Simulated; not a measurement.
# CaO (001) on Ta(100): work function and capacitance, part 3 of 6

How does CaO (001) on Ta(100) act as a gate dielectric or work-function layer?

Plane-wave DFT, PBEsol, built-in PAW.

So far, work function, upper face (eV): step 2 (the bare metal) 3.75; step 3 (7 atoms, units 1) 2.71.

## 6. Field on, atoms free, 7 atoms, units 1, field 0.1 V/Å

Now the atoms may follow the field. A weak field makes forces of meV/Å to tens of meV/Å, so the force tolerance is set well below the usual one.

input.yaml

```yaml
crystal:
  lattice:
    - [3.40118362, 0.0, 0.0]
    - [0.0, 3.40118362, 0.0]
    - [0.0, 0.0, 26.9556327406]
  atoms:
    - { symbol: Ta, position: [0.0, 0.0, 0.3338819788] }
    - { symbol: Ta, position: [0.5, 0.5, 0.3939587799] }
    - { symbol: Ta, position: [0.0, 0.0, 0.451130626] }
    - { symbol: Ta, position: [0.5, 0.5, 0.5130906167] }
    - { symbol: Ta, position: [0.0, 0.0, 0.5636610976] }
    - { symbol: Ca, position: [0.5, 0.5, 0.647475584] }
    - { symbol: O, position: [0.0, 0.0, 0.6403631399] }
kpoints:
  mp_grid: { grid: [10, 10, 1] }
hamiltonian:
  xc: pbesol
scf:
  occupations: { method: fermi_dirac, width: 0.1 }
  convergence: { dr2_threshold: 1.0e-10 }
efield:
  axis: 3
  dipole_correction: true
  ramp_position: 0.97
  ramp_width: 0.06
  amplitude: 0.1
relax:
  f_tol: 0.001
  max_steps: 60
  constraints: [{ sites: [0, 1] }]
output:
  write_potential: true
  write_density: true
  volumetric_format: npy
```

Launch:

```
> dft run input.yaml --threads 4 --pin off --max-ram 8192MiB --backend cpu --events-out ev --progress --plain --runs-dir out
```

Numbers of over 12 decimals in the logs are rounded to 6 here.

Output:

```text
[...]
Crystal: 7 atoms, lattice volume = 311.824 Å³
Basis set: ecut = 420 eV, 6103 PW (Γ), exchange–correlation on 48×48×384 points (8 copies of the dense FFT grid, shifted against one another)
Bands: 49, of which v1, the nominal top of the filled ones, is band 41 counted from 1 (40 counted from 0)
Symmetry: 8 space group operations
[...]
k-points: 21 of 100
[...]
SCF iter   1: F=—  HF=-51393.432366 eV  |F-HF|=—  |Δ(HF+E_count)|=         —  Δρ=5.43e-2  dr2=7.01e1  ethr=3.10e-3  p=0.075 e·Å  D=4.38e-2 V/Å  ΔV_dip=-1.18 eV  dr2_dipole=8.10e0  V_vac-E_F(+/−)=8.25/6.96 eV  ⟨swp⟩=13.0  Hψ=5624  notcnv=0
[...]
SCF iter  24: F=-51386.975956 eV  HF=-51386.975956 eV  |F-HF|=6.55e-11  |Δ(HF+E_count)|=  5.89e-10  Δρ=5.47e-8  dr2=2.81e-11  ethr=1.00e-12  p=0.169 e·Å  D=9.84e-2 V/Å  ΔV_dip=-2.65 eV  dr2_dipole=2.21e-14  V_vac-E_F(+/−)=3.16/3.34 eV  ⟨swp⟩=7.7  Hψ=6194  notcnv=0
SCF 1 converged in 24 iterations: F = -51386.975956 eV  dr2 = 2.81e-11
[...]
relax step   1: F+E_penalty+E_count = -51386.97595558 eV  Δ(F+E_penalty+E_count) = +0.000e0 eV  max|allowed force component| = 2.311e-2 eV/Å  Δτ_max = 0.0000 Å  (24 SCF iters, accepted)
[...]
SCF iter  11: F=-51386.975940 eV  HF=-51386.975940 eV  |F-HF|=1.46e-11  |Δ(HF+E_count)|=  1.46e-10  Δρ=6.76e-8  dr2=2.69e-11  ethr=1.00e-12  p=0.172 e·Å  D=9.96e-2 V/Å  ΔV_dip=-2.69 eV  dr2_dipole=1.38e-13  V_vac-E_F(+/−)=3.12/3.34 eV  ⟨swp⟩=6.8  Hψ=5720  notcnv=0
SCF 2 converged in 11 iterations: F = -51386.975940 eV  dr2 = 2.69e-11
relax step   2: F+E_penalty+E_count = -51386.97594029 eV  Δ(F+E_penalty+E_count) = +1.529e-5 eV  max|allowed force component| = 3.246e-2 eV/Å  Δτ_max = 0.0107 Å  (11 SCF iters, rejected (line search))
SCF iter   1: F=—  HF=-51386.975870 eV  |F-HF|=—  |Δ(HF+E_count)|=         —  Δρ=2.67e-4  dr2=1.89e-3  ethr=2.54e-5  p=0.172 e·Å  D=9.96e-2 V/Å  ΔV_dip=-2.69 eV  dr2_dipole=3.78e-5  V_vac-E_F(+/−)=3.12/3.34 eV  ⟨swp⟩=3.5  Hψ=2013  notcnv=0
[...]
SCF iter  11: F=-51386.975975 eV  HF=-51386.975975 eV  |F-HF|=5.82e-11  |Δ(HF+E_count)|=  7.28e-12  Δρ=4.96e-8  dr2=1.13e-11  ethr=1.00e-12  p=0.172 e·Å  D=9.95e-2 V/Å  ΔV_dip=-2.68 eV  dr2_dipole=1.18e-14  V_vac-E_F(+/−)=3.13/3.34 eV  ⟨swp⟩=8.1  Hψ=5251  notcnv=0
SCF 3 converged in 11 iterations: F = -51386.975975 eV  dr2 = 1.13e-11
relax step   3: F+E_penalty+E_count = -51386.97597460 eV  Δ(F+E_penalty+E_count) = -1.903e-5 eV  max|allowed force component| = 2.816e-2 eV/Å  Δτ_max = 0.0048 Å  (11 SCF iters, accepted)
[...]
relax step   4: F+E_penalty+E_count = -51386.97602186 eV  Δ(F+E_penalty+E_count) = -4.726e-5 eV  max|allowed force component| = 4.631e-3 eV/Å  Δτ_max = 0.0027 Å  (10 SCF iters, accepted)
SCF iter   1: F=—  HF=-51386.975730 eV  |F-HF|=—  |Δ(HF+E_count)|=         —  Δρ=2.73e-5  dr2=2.72e-5  ethr=4.82e-8  p=0.171 e·Å  D=9.92e-2 V/Å  ΔV_dip=-2.67 eV  dr2_dipole=2.70e-6  V_vac-E_F(+/−)=3.14/3.34 eV  ⟨swp⟩=2.5  Hψ=1745  notcnv=0
[...]
SCF iter   6: F=-51386.976023 eV  HF=-51386.976023 eV  |F-HF|=1.24e-10  |Δ(HF+E_count)|=  1.82e-10  Δρ=1.08e-7  dr2=6.78e-11  ethr=1.00e-12  p=0.171 e·Å  D=9.92e-2 V/Å  ΔV_dip=-2.67 eV  dr2_dipole=5.98e-13  V_vac-E_F(+/−)=3.14/3.34 eV  ⟨swp⟩=7.3  Hψ=6500  notcnv=0
SCF 5 converged in 6 iterations: F = -51386.976023 eV  dr2 = 6.78e-11
relax step   5: F+E_penalty+E_count = -51386.97602290 eV  Δ(F+E_penalty+E_count) = -1.034e-6 eV  max|allowed force component| = 7.629e-5 eV/Å  Δτ_max = 0.0004 Å  (6 SCF iters, accepted)
[...]
the search or the solves at the SCF's close seem to have found levels that the self-consistency loop had missed (the run counts 1). By its estimate they hold under 1e-12 electrons; where the run keeps them, the occupations were computed again with them
[...]
SCF converged after 6 iterations
Free energy (F): -51386.976023 eV
[...]
Internal energy: -51386.777322 eV  (E = F + TS)
E sigma→0 (E₀):  -51386.876673 eV
Entropy (-TS):   -0.198701 eV (-28.386 meV/atom)
Fermi energy:    4.523543 eV
Dipole field:    D = 0.099171 V/Å  (p = 0.170897 e·Å, saw-weighted, corrected)
Work function:   not extracted (applied field tilts the vacuum); planar V_es + V_field profile in the machine report
[...]
--- Forces (eV/Å), atoms counted from 1 ---
  atom   1  Ta    -0.00000000     0.00000000     2.02940699
  atom   2  Ta    -0.00000000     0.00000000    -2.02926118
  atom   3  Ta    -0.00000000     0.00000000    -0.00004307
  atom   4  Ta    -0.00000000     0.00000000    -0.00006400
  atom   5  Ta     0.00000000     0.00000000    -0.00007629
  atom   6  Ca     0.00000000     0.00000000     0.00002868
  atom   7  O      0.00000000     0.00000000     0.00000218
  max |Σ_I F_I| component: 6.70e-6 eV/Å
--- Band table (eV; the first three rows and the last of 21) ---
  k-point 0: bands = [... 37 lower, 4.5194, 4.6748, 5.0774, 5.0774, 5.2129, 5.2129, 5.3356, 5.4238, ... 4 higher]
  k-point 1: bands = [... 37 lower, 4.4014, 4.4338, 4.5077, 4.9160, 5.0439, 5.2147, 5.5447, 5.6405, ... 4 higher]
  k-point 2: bands = [... 37 lower, 4.0312, 4.1841, 4.5679, 4.5794, 4.8607, 5.2084, 5.4898, 5.7330, ... 4 higher]
  k-point 20: bands = [... 37 lower, 3.7630, 3.7630, 4.3043, 4.3043, 5.4583, 5.4583, 6.4929, 6.4929, ... 4 higher]
--- Relaxed structure (5 steps of the walk, 4 accepted, 0 SCFs on fresh bases) ---
  F+E_penalty+E_count = -51386.97602290 eV   max|allowed force component| = 7.629e-5 eV/Å
  atoms:
    - { symbol: Ta, position: [0.0, 0.0, 0.3338819788] }
    - { symbol: Ta, position: [0.500000, 0.500000, 0.3939587799] }
    - { symbol: Ta, position: [0, 0.0, 0.451132] }
    - { symbol: Ta, position: [0.500000, 0.500000, 0.513102] }
    - { symbol: Ta, position: [0, 0.0, 0.563635] }
    - { symbol: Ca, position: [0.500000, 0.500000, 0.647285] }
    - { symbol: O, position: [0, 0.0, 0.640420] }
```

Wall time 54 s (4 threads of Arm Neoverse V1, shared host); peak memory 0.7 GiB; 3.5 min of CPU time.

Relaxation path:

```tsv
step	energy less that of the first step (eV)	largest force component (eV/Å)
1	0.0000	0.0231
2	0.0000	0.0325
3	0.0000	0.0282
4	-0.0001	0.0046
5	-0.0001	0.0001
```

Relaxation step 2 was tried and not accepted.

Forces are held to the 8 operations that the run works with; a distortion that breaks them can't arise in this run.

The relaxed structure:

```xyz
7
Lattice="3.4012 0.0000 0.0000 0.0000 3.4012 0.0000 0.0000 0.0000 26.9556" Properties=species:S:1:pos:R:3
Ta    0.0000    0.0000    9.0000
Ta    1.7006    1.7006   10.6194
Ta    0.0000    0.0000   12.1605
Ta    1.7006    1.7006   13.8310
Ta    0.0000    0.0000   15.1931
Ca    1.7006    1.7006   17.4480
O     0.0000    0.0000   17.2629
```

Numbers from this step:

```
energy at zero smearing : -51386.8767 eV
dipole along the normal : 0.1709 e·Å
```

The relaxation took 5 steps and lowered the energy by 6.7e-5 eV; the largest force on the free atoms ends at 7.6e-5 eV/Å.

The dipole is 0.171 e·Å.

## 7. Field on, atoms free, 7 atoms, units 1, field -0.1 V/Å

The opposite sign, again from the field-free geometry; the difference of the two cancels what relaxes without a field.

input.yaml: that of step 6 with these lines changed.

```diff
@@ -25,3 +25,3 @@
   ramp_width: 0.06
-  amplitude: 0.1
+  amplitude: -0.1
 relax:
```

Output:

```text
[...]
Crystal: 7 atoms, lattice volume = 311.824 Å³
Basis set: ecut = 420 eV, 6103 PW (Γ), exchange–correlation on 48×48×384 points (8 copies of the dense FFT grid, shifted against one another)
Bands: 49, of which v1, the nominal top of the filled ones, is band 41 counted from 1 (40 counted from 0)
Symmetry: 8 space group operations
[...]
k-points: 21 of 100
[...]
SCF iter   1: F=—  HF=-51393.445870 eV  |F-HF|=—  |Δ(HF+E_count)|=         —  Δρ=5.43e-2  dr2=7.01e1  ethr=3.10e-3  p=-0.075 e·Å  D=-4.37e-2 V/Å  ΔV_dip=1.18 eV  dr2_dipole=7.79e0  V_vac-E_F(+/−)=6.94/8.24 eV  ⟨swp⟩=13.0  Hψ=5637  notcnv=0
[...]
SCF iter  22: F=-51386.960356 eV  HF=-51386.960356 eV  |F-HF|=2.18e-11  |Δ(HF+E_count)|=  3.71e-10  Δρ=4.90e-8  dr2=2.04e-11  ethr=1.00e-12  p=-0.014 e·Å  D=-7.98e-3 V/Å  ΔV_dip=0.22 eV  dr2_dipole=5.59e-12  V_vac-E_F(+/−)=2.20/4.47 eV  ⟨swp⟩=10.2  Hψ=5992  notcnv=0
SCF 1 converged in 22 iterations: F = -51386.960356 eV  dr2 = 2.04e-11
[...]
relax step   1: F+E_penalty+E_count = -51386.96035551 eV  Δ(F+E_penalty+E_count) = +0.000e0 eV  max|allowed force component| = 2.090e-2 eV/Å  Δτ_max = 0.0000 Å  (22 SCF iters, accepted)
[...]
SCF iter  11: F=-51386.960338 eV  HF=-51386.960338 eV  |F-HF|=6.55e-11  |Δ(HF+E_count)|=  8.73e-11  Δρ=3.86e-8  dr2=1.46e-11  ethr=1.00e-12  p=-0.015 e·Å  D=-8.96e-3 V/Å  ΔV_dip=0.24 eV  dr2_dipole=2.91e-12  V_vac-E_F(+/−)=2.23/4.47 eV  ⟨swp⟩=6.7  Hψ=5352  notcnv=0
SCF 2 converged in 11 iterations: F = -51386.960338 eV  dr2 = 1.46e-11
relax step   2: F+E_penalty+E_count = -51386.96033766 eV  Δ(F+E_penalty+E_count) = +1.785e-5 eV  max|allowed force component| = 2.860e-2 eV/Å  Δτ_max = 0.0102 Å  (11 SCF iters, rejected (line search))
SCF iter   1: F=—  HF=-51386.960237 eV  |F-HF|=—  |Δ(HF+E_count)|=         —  Δρ=2.45e-4  dr2=1.59e-3  ethr=2.15e-5  p=-0.015 e·Å  D=-8.96e-3 V/Å  ΔV_dip=0.24 eV  dr2_dipole=4.07e-5  V_vac-E_F(+/−)=2.23/4.47 eV  ⟨swp⟩=4.2  Hψ=2134  notcnv=0
[...]
SCF iter  10: F=-51386.960366 eV  HF=-51386.960366 eV  |F-HF|=1.60e-10  |Δ(HF+E_count)|=  5.09e-11  Δρ=4.62e-8  dr2=6.47e-11  ethr=1.00e-12  p=-0.015 e·Å  D=-8.84e-3 V/Å  ΔV_dip=0.24 eV  dr2_dipole=1.84e-12  V_vac-E_F(+/−)=2.23/4.47 eV  ⟨swp⟩=8.9  Hψ=5669  notcnv=0
SCF 3 converged in 10 iterations: F = -51386.960366 eV  dr2 = 6.47e-11
relax step   3: F+E_penalty+E_count = -51386.96036614 eV  Δ(F+E_penalty+E_count) = -1.063e-5 eV  max|allowed force component| = 2.780e-2 eV/Å  Δτ_max = 0.0044 Å  (10 SCF iters, accepted)
[...]
relax step   4: F+E_penalty+E_count = -51386.96040920 eV  Δ(F+E_penalty+E_count) = -4.305e-5 eV  max|allowed force component| = 2.743e-3 eV/Å  Δτ_max = 0.0025 Å  (9 SCF iters, accepted)
SCF iter   1: F=—  HF=-51386.960118 eV  |F-HF|=—  |Δ(HF+E_count)|=         —  Δρ=1.49e-5  dr2=5.43e-6  ethr=3.68e-8  p=-0.015 e·Å  D=-8.58e-3 V/Å  ΔV_dip=0.23 eV  dr2_dipole=1.03e-7  V_vac-E_F(+/−)=2.22/4.47 eV  ⟨swp⟩=2.7  Hψ=1775  notcnv=0
[...]
SCF iter   6: F=-51386.960410 eV  HF=-51386.960410 eV  |F-HF|=1.31e-10  |Δ(HF+E_count)|=  1.75e-10  Δρ=7.02e-8  dr2=8.90e-11  ethr=1.00e-12  p=-0.015 e·Å  D=-8.58e-3 V/Å  ΔV_dip=0.23 eV  dr2_dipole=2.04e-11  V_vac-E_F(+/−)=2.22/4.47 eV  ⟨swp⟩=7.5  Hψ=6800  notcnv=0
SCF 5 converged in 6 iterations: F = -51386.960410 eV  dr2 = 8.90e-11
relax step   5: F+E_penalty+E_count = -51386.96040963 eV  Δ(F+E_penalty+E_count) = -4.375e-7 eV  max|allowed force component| = 1.454e-4 eV/Å  Δτ_max = 0.0003 Å  (6 SCF iters, accepted)
[...]
SCF converged after 6 iterations
Free energy (F): -51386.960410 eV
[...]
Internal energy: -51386.761336 eV  (E = F + TS)
E sigma→0 (E₀):  -51386.860873 eV
Entropy (-TS):   -0.199074 eV (-28.439 meV/atom)
Fermi energy:    4.473723 eV
Dipole field:    D = -0.008584 V/Å  (p = -0.014792 e·Å, saw-weighted, corrected)
Work function:   not extracted (applied field tilts the vacuum); planar V_es + V_field profile in the machine report
[...]
--- Forces (eV/Å), atoms counted from 1 ---
  atom   1  Ta     0.00000000     0.00000000     2.03807188
  atom   2  Ta     0.00000000     0.00000000    -2.03817114
  atom   3  Ta    -0.00000000     0.00000000    -0.00012377
  atom   4  Ta     0.00000000     0.00000000     0.00007722
  atom   5  Ta     0.00000000     0.00000000     0.00014544
  atom   6  Ca     0.00000000     0.00000000    -0.00003099
  atom   7  O      0.00000000     0.00000000     0.00002393
  max |Σ_I F_I| component: 7.42e-6 eV/Å
--- Band table (eV; the first three rows and the last of 21) ---
  k-point 0: bands = [... 37 lower, 4.5162, 4.6280, 5.0260, 5.0260, 5.1654, 5.1654, 5.2906, 5.3759, ... 4 higher]
  k-point 1: bands = [... 37 lower, 4.3563, 4.3998, 4.4578, 4.8738, 4.9943, 5.1707, 5.4936, 5.5941, ... 4 higher]
  k-point 2: bands = [... 37 lower, 3.9817, 4.1444, 4.5142, 4.5196, 4.7809, 5.1576, 5.4590, 5.6880, ... 4 higher]
  k-point 20: bands = [... 37 lower, 3.7103, 3.7103, 4.2632, 4.2632, 5.4307, 5.4307, 6.4452, 6.4452, ... 4 higher]
--- Relaxed structure (5 steps of the walk, 4 accepted, 0 SCFs on fresh bases) ---
  F+E_penalty+E_count = -51386.96040963 eV   max|allowed force component| = 1.454e-4 eV/Å
  atoms:
    - { symbol: Ta, position: [0.0, 0.0, 0.3338819788] }
    - { symbol: Ta, position: [0.500000, 0.500000, 0.3939587799] }
    - { symbol: Ta, position: [0, 0.0, 0.451131] }
    - { symbol: Ta, position: [0.500000, 0.500000, 0.513083] }
    - { symbol: Ta, position: [0, 0.0, 0.563687] }
    - { symbol: Ca, position: [0.500000, 0.500000, 0.647647] }
    - { symbol: O, position: [0, 0.0, 0.640318] }
```

The job ended after 54 s (4 threads; peak memory 0.71 GiB; 3.5 min of CPU time).

No atom moved by 0.005 Å in the relaxation.

This step gave:

| Property | Result |
| --- | --- |
| energy at zero smearing | -51386.8609 eV |
| dipole along the normal | -0.01479 e·Å |

The relaxation took 5 steps and lowered the energy by 5.4e-5 eV; the largest force on the free atoms ends at 1.5e-4 eV/Å.

The dipole is -0.0148 e·Å.

(Part 3 of 6 ends here.)

[Logs are printed without paths, hosts, clocks, repeated set-up lines and the standing remarks that a program may print on its own settings, such as how far it seeks lower states.]

[Hosts, paths, dates, database ids (printed as entryN), source tags and the programs' standing remarks are cut or masked in the printed files.]

[Maps of the electrostatic potential energy from the program leave out the sawtooth potential of an applied field or a dipole correction, so their vacuum need not be flat; planar profiles and work functions include it.]
